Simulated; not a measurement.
**Simulated STM of Fe monolayer on Ta(100), started ferromagnetic**

What would an STM show on Fe monolayer on Ta(100), started ferromagnetic at several biases?

Calculated with an electronic-structure code; plane-wave DFT, PBE, built-in PAW, in the first sound run; inputs show where later runs differ.

Report form: the programs' logs are mostly left out.

### 1. Set-up

The cell holds 12 atoms: 10 Ta and 2 Fe. Its edges and angles: a = 4.681 Å, b = 4.681 Å, c = 25.053 Å, α = 90.0°, β = 90.0°, γ = 90.0°. Vacuum lies along c.

As a file:

```cif
data_structure
_symmetry_space_group_name_H-M 'P 1'
_symmetry_Int_Tables_number 1
_cell_length_a 4.6810
_cell_length_b 4.6810
_cell_length_c 25.0530
_cell_angle_alpha 90.000
_cell_angle_beta 90.000
_cell_angle_gamma 90.000
_cell_volume 548.97
loop_
_atom_site_label
_atom_site_type_symbol
_atom_site_fract_x
_atom_site_fract_y
_atom_site_fract_z
_atom_site_occupancy
Ta1 Ta 0.00000 0.50000 0.33928 1
Ta2 Ta 0.50000 0.00000 0.33928 1
Ta3 Ta 0.00000 0.00000 0.40534 1
Ta4 Ta 0.50000 0.50000 0.40534 1
Ta5 Ta 0.00000 0.50000 0.47140 1
Ta6 Ta 0.50000 0.00000 0.47140 1
Ta7 Ta 0.00000 0.00000 0.53746 1
Ta8 Ta 0.50000 0.50000 0.53746 1
Ta9 Ta 0.00000 0.50000 0.60352 1
Ta10 Ta 0.50000 0.00000 0.60352 1
Fe11 Fe 0.00000 0.00000 0.66072 1
Fe12 Fe 0.50000 0.50000 0.66072 1
```

### 2. Relaxing the slab

The structure is relaxed first, because levels and dipoles at a surface follow the positions of the outer atoms.

The input, input.yaml:

```yaml
crystal:
  lattice:
    - [4.6810468915, 0.0, 0.0]
    - [0.0, 4.6810468915, 0.0]
    - [0.0, 0.0, 25.0530352941]
  atoms:
    - { symbol: Ta, position: [0.0, 0.5, 0.3392802469] }
    - { symbol: Ta, position: [0.5, 0.0, 0.3392802469] }
    - { symbol: Ta, position: [0.0, 0.0, 0.4053401067] }
    - { symbol: Ta, position: [0.5, 0.5, 0.4053401067] }
    - { symbol: Ta, position: [0.0, 0.5, 0.4713999666] }
    - { symbol: Ta, position: [0.5, 0.0, 0.4713999666] }
    - { symbol: Ta, position: [0.0, 0.0, 0.5374598264] }
    - { symbol: Ta, position: [0.5, 0.5, 0.5374598264] }
    - { symbol: Ta, position: [0.0, 0.5, 0.6035196862] }
    - { symbol: Ta, position: [0.5, 0.0, 0.6035196862] }
    - { symbol: Fe, position: [0.0, 0.0, 0.6607197531], spin: 3.0 }
    - { symbol: Fe, position: [0.5, 0.5, 0.6607197531], spin: 3.0 }
magnetization:
  spin_polarized: true
kpoints:
  mp_grid: { grid: [6, 6, 1] }
hamiltonian:
  xc: pbe
scf:
  occupations: { method: fermi_dirac, width: 0.1 }
  convergence: { dr2_threshold: 1.0e-08 }
efield:
  axis: 3
  dipole_correction: true
  ramp_position: 0.97
  ramp_width: 0.06
relax:
  f_tol: 0.015
  max_steps: 90
  constraints: [{ sites: [0, 1, 2, 3] }]
output:
  write_potential: true
  write_density: true
  volumetric_format: npy
```

Launch:

```
$ dft run input.yaml --threads 4 --pin off --max-ram 6144MiB --backend cpu --events-out ev --progress --plain --runs-dir out
```

Wall time 2.9 min (4 threads of Intel Xeon Platinum 8259CL at 2.50GHz (Skylake/Cascade Lake), shared host); peak memory 1.8 GiB; 11 min of CPU time.

The steps of the relaxation:

```csv
step,energy less that of the first step (eV),largest force component (eV/Å)
1,0.0000,1.1192
2,-0.2286,0.6228
3,-0.3140,0.1648
4,-0.3265,0.0240
5,-0.3266,0.0016
```

The run keeps the 16 symmetry operations that it works with, so distortions that break them were not tested.

The atoms that moved most (Å):

```
atom     dx     dy      dz  length
Fe11  0.000  0.000  -0.221   0.221
Fe12  0.000  0.000  -0.221   0.221
 Ta9  0.000  0.000   0.049   0.049
Ta10  0.000  0.000   0.049   0.049
 Ta6  0.000  0.000  -0.032   0.032
 Ta5  0.000  0.000  -0.032   0.032
```

Numbers from this step:

- energy at zero smearing: -108276.5868 eV
- total moment: 3.824 μB
- work function, upper face: 4.221 eV
- work function, lower face: 3.975 eV
- dipole along the normal: -0.02982 e·Å
- step between the vacuum levels: 0.2463 eV

Site moment by atom:

```csv
atom,site moment (μB)
Ta1,0.01
Ta2,0.01
Ta3,-0.01
Ta4,-0.01
Ta5,0.01
Ta6,0.01
Ta7,0.08
Ta8,0.08
Ta9,-0.23
Ta10,-0.23
Fe11,2.14
Fe12,2.14
```

The relaxation took 5 steps and lowered the energy by 0.33 eV; the largest force on the free atoms ends at 0.0016 eV/Å.

The work function of the upper face is 4.22 eV.

### 3. Images and spectra

This step: plane-wave DFT, PBE, built-in PAW; Tersoff-Hamann images.

In the Tersoff-Hamann model the current follows the density of the states between the Fermi level and the bias, at the tip's place. That density is a faint tail, so the mesh is dense, empty bands are added and converged tightly, and narrow windows give the spectrum.

The input, input.yaml:

```yaml
crystal:
  lattice:
    - [4.6810468915, 0.0, 0.0]
    - [0.0, 4.6810468915, 0.0]
    - [0.0, 0.0, 25.0530352941]
  atoms:
    - { symbol: Ta, position: [0.0, 0.5, 0.3392802469] }
    - { symbol: Ta, position: [0.5, 0.0, 0.3392802469] }
    - { symbol: Ta, position: [0.0, 0.0, 0.4053401067] }
    - { symbol: Ta, position: [0.5, 0.5, 0.4053401067] }
    - { symbol: Ta, position: [0.0, 0.5, 0.4701189635] }
    - { symbol: Ta, position: [0.5, 0.0, 0.4701189635] }
    - { symbol: Ta, position: [0.0, 0.0, 0.5374168395] }
    - { symbol: Ta, position: [0.5, 0.5, 0.5374168395] }
    - { symbol: Ta, position: [0.0, 0.5, 0.6054706686] }
    - { symbol: Ta, position: [0.5, 0.0, 0.6054706686] }
    - { symbol: Fe, position: [0.0, 0.0, 0.6518866853], spin: 3.0 }
    - { symbol: Fe, position: [0.5, 0.5, 0.6518866853], spin: 3.0 }
magnetization:
  spin_polarized: true
kpoints:
  mp_grid: { grid: [14, 14, 1] }
hamiltonian:
  xc: pbe
scf:
  occupations: { method: fermi_dirac, width: 0.05 }
  convergence: { dr2_threshold: 1.0e-09 }
  n_extra_bands: 25
efield:
  axis: 3
  dipole_correction: true
  ramp_position: 0.97
  ramp_width: 0.06
output:
  band_densities:
    - { e_range: [-0.1, 0] }
    - { e_range: [-0.5, 0] }
    - { e_range: [-1.0, 0] }
    - { e_range: [0, 0.1] }
    - { e_range: [0, 0.5] }
    - { e_range: [0, 1.0] }
    - { e_range: [-2.0, -1.8] }
    - { e_range: [-1.8, -1.6] }
    - { e_range: [-1.6, -1.4] }
    - { e_range: [-1.4, -1.2] }
    - { e_range: [-1.2, -1.0] }
    - { e_range: [-1.0, -0.8] }
    - { e_range: [-0.8, -0.6] }
    - { e_range: [-0.6, -0.4] }
    - { e_range: [-0.4, -0.2] }
    - { e_range: [-0.2, 0.0] }
    - { e_range: [0.0, 0.2] }
    - { e_range: [0.2, 0.4] }
    - { e_range: [0.4, 0.6] }
    - { e_range: [0.6, 0.8] }
    - { e_range: [0.8, 1.0] }
    - { e_range: [1.0, 1.2] }
    - { e_range: [1.2, 1.4] }
    - { e_range: [1.4, 1.6] }
    - { e_range: [1.6, 1.8] }
    - { e_range: [1.8, 2.0] }
  band_residual_tolerance: 0.0001
  dos: { projected: true, e_range: [-5, 4] }
  write_potential: true
  write_density: true
  volumetric_format: npy
```

Wall time 4.1 min (4 threads); peak memory 4.4 GiB; 16 min of CPU time.

Numbers from this step:

```
energy at zero smearing        : -108276.5801 eV
total moment                   : 3.924 μB
work function, upper face      : 4.214 eV
work function, lower face      : 3.998 eV
dipole along the normal        : -0.02615 e·Å
decay constant at -0.1 V       : 1.131 Å⁻¹
decay constant at -0.5 V       : 1.121 Å⁻¹
decay constant at -1 V         : 1.120 Å⁻¹
decay constant at +0.1 V       : 1.155 Å⁻¹
decay constant at +0.5 V       : 1.078 Å⁻¹
decay constant at +1 V         : 1.042 Å⁻¹
step between the vacuum levels : 0.2160 eV
```

Tip height over the top atom over a1 and a2. Constant current at the density 3.797e-06 e/Å^3, sample bias +0.1 V, tip polarisation 0.4 along the up spin.

Ten even steps from '0' (4.469 Å) to '9' (4.527 Å):
```
9987531000135789
8876532111235678
7766543333345667
5555555555555555
3334566777665433
1123567888765321
0013578999875310
0013578999875310
0013578999875310
1123567888765321
3334566777665433
5555555555555555
7766543333345667
8876532111235678
9987531000135789
9987531000135789
```
Columns: a1 from 0 to 0.938; rows upwards: a2 from 0 to 0.938.

Tip height over the top atom over a1 and a2. Constant current at the density 3.481e-04 e/Å^3, sample bias +0.5 V.

Ten even steps from '_' (2.91 Å) to '@' (3.07 Å):
```
@@@@%%##++--::______::--++##%%@@
%%%%##**++==--::..::--==++**##%%
####****++====------====++****##
++++++++++++++++++++++++++++++++
----====++****######****++====--
..::--==++**##%%%%%%##**++==--::
____::--++##%%@@@@@@%%##++--::__
____..--++##%%@@@@@@%%##++--..__
____::--++##%%@@@@@@%%##++--::__
..::--==++**##%%%%%%##**++==--::
----====++****######****++====--
++++++++++++++++++++++++++++++++
####****++====------====++****##
%%%%##**++==--::..::--==++**##%%
@@@@%%##++--::______::--++##%%@@
@@@@%%##++--..______..--++##%%@@
```
Columns: a1 from 0 to 0.938; rows upwards: a2 from 0 to 0.938.

Tip height over the top atom over a1 and a2. Constant current at the density 1.396e-05 e/Å^3, sample bias +0.5 V.

Ten even steps from '_' (4.476 Å) to '@' (4.520 Å):
```
@@@@%%##++--::______::--++##%%@@
%%%%##**++==::::..::::==++**##%%
####****++====------====++****##
++++++++++++++++++++++++++++++++
----====++****######****++====--
..::::==++**##%%%%%%##**++==::::
____::--++##%%@@@@@@%%##++--::__
____..--++##%%@@@@@@%%##++--..__
____::--++##%%@@@@@@%%##++--::__
..::::==++**##%%%%%%##**++==::::
----====++****######****++====--
++++++++++++++++++++++++++++++++
####****++====------====++****##
%%%%##**++==::::..::::==++**##%%
@@@@%%##++--::______::--++##%%@@
@@@@%%##++--..______..--++##%%@@
```
Columns: a1 from 0 to 0.938; rows upwards: a2 from 0 to 0.938.

Tip height over the top atom over a1 and a2. Constant current at the density 1.549e-05 e/Å^3, sample bias -1 V.

Ten even steps from '_' (4.491 Å) to '@' (4.508 Å):
```
@@@@%%##++--....__....--++##%%@@
%%%%%%**++--::......::--++**%%%%
####**++++==----------==++++**##
++++++++++++++++++++++++++++++++
------==++++**######**++++==----
....::--++**%%%%%%%%%%**++--::..
__....--++##%%@@@@@@%%##++--....
____..--++##%%@@@@@@%%##++--..__
__....--++##%%@@@@@@%%##++--....
....::--++**%%%%%%%%%%**++--::..
------==++++**######**++++==----
++++++++++++++++++++++++++++++++
####**++++==----------==++++**##
%%%%%%**++--::......::--++**%%%%
@@@@%%##++--....__....--++##%%@@
@@@@%%##++--..______..--++##%%@@
```
Columns: a1 from 0 to 0.938; rows upwards: a2 from 0 to 0.938.

Density over a1 and a2. Constant height 4.5 Å over the top atom, sample bias +0.5 V.

Ten even steps from '0' (1.33 × 1e-5 e/Å³) to '9' (1.46 × 1e-5 e/Å³):
```
9987531000135789
8876532111235678
7766543333345667
5555555555555555
3334566777665433
1123567888765321
0013578999875310
0013578999875310
0013578999875310
1123567888765321
3334566777665433
5555555555555555
7766543333345667
8876532111235678
9987531000135789
9987531000135789
```
Columns: a1 from 0 to 0.938; rows upwards: a2 from 0 to 0.938.

Table of local density of states 4 A over the top atom by energy, zero at the Fermi level; values in e/(Å³ eV):

| energy (eV) | mean over the cell | over the first top atom | over the second top atom | over Fe (atom 11) | over Ta (atom 9) |
| --- | --- | --- | --- | --- | --- |
| -1.90 | 3.6e-6 | 4.1e-6 | 4.1e-6 | 4.1e-6 | 3.3e-6 |
| -1.70 | 2.0e-6 | 1.6e-6 | 1.6e-6 | 1.6e-6 | 2.3e-6 |
| -1.50 | 2.2e-6 | 1.4e-6 | 1.4e-6 | 1.4e-6 | 3.0e-6 |
| -1.30 | 1.8e-6 | 1.3e-6 | 1.3e-6 | 1.3e-6 | 2.3e-6 |
| -1.10 | 1.4e-5 | 1.4e-5 | 1.4e-5 | 1.4e-5 | 1.4e-5 |
| -0.90 | 4.0e-5 | 4.3e-5 | 4.3e-5 | 4.3e-5 | 3.8e-5 |
| -0.70 | 5.4e-5 | 5.5e-5 | 5.5e-5 | 5.5e-5 | 5.4e-5 |
| -0.50 | 5.7e-5 | 6.0e-5 | 6.0e-5 | 6.0e-5 | 5.5e-5 |
| -0.30 | 3.7e-5 | 4.0e-5 | 4.0e-5 | 4.0e-5 | 3.6e-5 |
| -0.10 | 5.1e-5 | 5.2e-5 | 5.2e-5 | 5.2e-5 | 5.1e-5 |
| -0.05 | 7.8e-5 | 8.0e-5 | 8.0e-5 | 8.0e-5 | 7.6e-5 |
| 0.05 | 9.8e-5 | 1.1e-4 | 1.1e-4 | 1.1e-4 | 9.1e-5 |
| 0.10 | 8.1e-5 | 8.5e-5 | 8.5e-5 | 8.5e-5 | 7.6e-5 |
| 0.30 | 6.5e-5 | 6.8e-5 | 6.8e-5 | 6.8e-5 | 6.0e-5 |
| 0.50 | 1.2e-4 | 1.3e-4 | 1.3e-4 | 1.3e-4 | 1.1e-4 |
| 0.70 | 1.6e-4 | 1.8e-4 | 1.8e-4 | 1.8e-4 | 1.5e-4 |
| 0.90 | 1.4e-4 | 1.6e-4 | 1.6e-4 | 1.6e-4 | 1.2e-4 |
| 1.10 | 9.8e-5 | 1.1e-4 | 1.1e-4 | 1.1e-4 | 8.9e-5 |
| 1.30 | 4.4e-5 | 4.8e-5 | 4.8e-5 | 4.8e-5 | 4.0e-5 |
| 1.50 | 3.6e-5 | 4.2e-5 | 4.2e-5 | 4.2e-5 | 3.0e-5 |
| 1.70 | 4.6e-5 | 7.5e-5 | 7.5e-5 | 7.5e-5 | 1.7e-5 |
| 1.90 | 5.7e-5 | 6.7e-5 | 6.7e-5 | 6.7e-5 | 4.9e-5 |

Spin polarisation of the vacuum states at 4 A against energy, zero at the Fermi level:

```csv
energy (eV),mean over the cell,over the first top atom,over the second top atom,over Fe (atom 11),over Ta (atom 9)
-1.90,0.344,0.555,0.555,0.555,0.148
-1.70,-0.758,-0.638,-0.638,-0.638,-0.828
-1.50,-0.726,-0.584,-0.584,-0.584,-0.832
-1.30,-0.410,0.0865,0.0865,0.0865,-0.703
-1.10,0.736,0.866,0.866,0.866,0.610
-0.90,0.881,0.903,0.903,0.903,0.854
-0.70,0.442,0.557,0.557,0.557,0.331
-0.50,0.629,0.716,0.716,0.716,0.542
-0.30,0.449,0.565,0.565,0.565,0.335
-0.10,0.375,0.488,0.488,0.488,0.274
-0.05,0.536,0.664,0.664,0.664,0.421
0.05,0.610,0.690,0.690,0.690,0.548
0.10,0.612,0.723,0.723,0.723,0.531
0.30,-0.0196,0.0838,0.0838,0.0838,-0.115
0.50,-0.573,-0.476,-0.476,-0.476,-0.680
0.70,-0.758,-0.702,-0.702,-0.702,-0.824
0.90,-0.589,-0.575,-0.575,-0.575,-0.637
1.10,-0.706,-0.766,-0.766,-0.766,-0.649
1.30,-0.504,-0.619,-0.619,-0.619,-0.372
1.50,-0.434,-0.485,-0.485,-0.485,-0.350
1.70,-0.505,-0.648,-0.648,-0.648,0.161
1.90,0.110,-0.112,-0.112,-0.112,0.417
```

States from -0.1 to 0 eV. Planar mean of the window's density against height over the top atom:

| height over the top atom (Å) | planar mean of the window's density (e/Å³) |
| --- | --- |
| 1.50 | 0.00159 |
| 1.75 | 9.9e-4 |
| 2.00 | 6.0e-4 |
| 2.25 | 3.6e-4 |
| 2.50 | 2.1e-4 |
| 2.75 | 1.2e-4 |
| 3.00 | 7.2e-5 |
| 3.25 | 4.2e-5 |
| 3.50 | 2.4e-5 |
| 3.75 | 1.4e-5 |
| 4.00 | 7.8e-6 |
| 4.25 | 4.4e-6 |
| 4.50 | 2.5e-6 |
| 4.75 | 1.4e-6 |
| 5.00 | 7.8e-7 |
| 5.25 | 4.4e-7 |
| 5.50 | 2.4e-7 |
| 5.75 | 1.4e-7 |
| 6.00 | 7.6e-8 |
| 6.25 | 4.3e-8 |
| 6.50 | 2.4e-8 |
| 6.75 | 1.3e-8 |
| 7.00 | 7.3e-9 |

Projected DOS per atom over height of the atomic layer and energy from the Fermi level. Layers: Ta2 Ta2 Ta2 Ta2 Ta2 Fe2 from below.

Ten even steps from '_' (0.14 states/eV) to '@' (3.84 states/eV), each cell a mean:
```
..::::::::__
..::--::..__
....::::::__
::......::__
==..::..==::
::______....
::______::..
==..__..::--
%%::..::..--
::....::::++
--..::::..--
==::==--::==
----==----==
----::::::==
::::..::::@@
__..__..::##
..::..::--++
----::::::--
............
__........__
____......__
____________
```
Columns: height of the atomic layer (Å) from 8.5 to 16.3 (not evenly spaced); rows upwards: energy from the Fermi level (eV) from -4.97 to 3.78.

Site moment by atom:

```csv
atom,site moment (μB)
Ta1,0.01
Ta2,0.01
Ta3,-0.01
Ta4,-0.01
Ta5,0.01
Ta6,0.01
Ta7,0.08
Ta8,0.08
Ta9,-0.22
Ta10,-0.22
Fe11,2.17
Fe12,2.17
```

Spin density in the ca plane at fractional y = 0.000, with atoms of Ta and Fe within 0.2 Å of it.

Ten even steps from '0' (-0.1 e/Å³) to '9' (4.3 e/Å³), each cell a mean:
```
00000000000000000000001462000000000000000000
00000000000000000000000000000000000000000000
00000000000000000000000000000000000000000000
00000000000000000000000000000000000000000000
00000000000000000000000000000000000000000000
00000000000000000000000000000000000000000000
00000000000000000000000000000000000000000000
00000000000000000000000000000000000000000000
00000000000000000000000000000000000000000000
00000000000000000000000000000000000000000000
00000000000000000000000121000000000000000000
00000000000000000000001793000000000000000000
```
Columns run along c (16.0 Å, from fractional 0.31 to 0.95 of the cell), rows up along a (4.7 Å). Atoms in or near the plane, at fractional coordinates: Ta at (0.34, 0.50), Ta at (0.41, 0.00), Ta at (0.47, 0.50), Ta at (0.54, 0.00), Ta at (0.61, 0.50), Fe at (0.65, 0.00).

Band density in the ca plane at fractional y = 0.000, with atoms of Ta and Fe within 0.2 Å of it.

Ten steps, logarithmic in the rise over the least value, from '0' (0.00 Å⁻³) to '9' (0.24 Å⁻³), each cell a mean:
```
11111343322222334431115887421000000000000000
11122332332223344432123444321000000000000000
11222221222222333322222222211000000000000000
22233211122333332223332222110000000000000000
24333211123343322223333221110000000000000000
23323210023332222223333211110000000000000000
24333210123332222223333211110000000000000000
23333211123333322223333222110000000000000000
12222211122222333222222222210000000000000000
11122222222222334332222223211000000000000000
11112333332223344432124666321000000000000000
11111232311222233331115997321000000000000000
```
Columns run along c (16.0 Å, from fractional 0.31 to 0.95 of the cell), rows up along a (4.7 Å). Atoms in or near the plane, at fractional coordinates: Ta at (0.34, 0.50), Ta at (0.41, 0.00), Ta at (0.47, 0.50), Ta at (0.54, 0.00), Ta at (0.61, 0.50), Fe at (0.65, 0.00).

[end of part 1 of 2]

[Logs are printed without paths, hosts, clocks, repeated set-up lines and the standing remarks that a program may print on its own settings, such as how far it seeks lower states.]

[Hosts, paths, dates, database ids (printed as entryN), source tags and the programs' standing remarks are cut or masked in the printed files.]
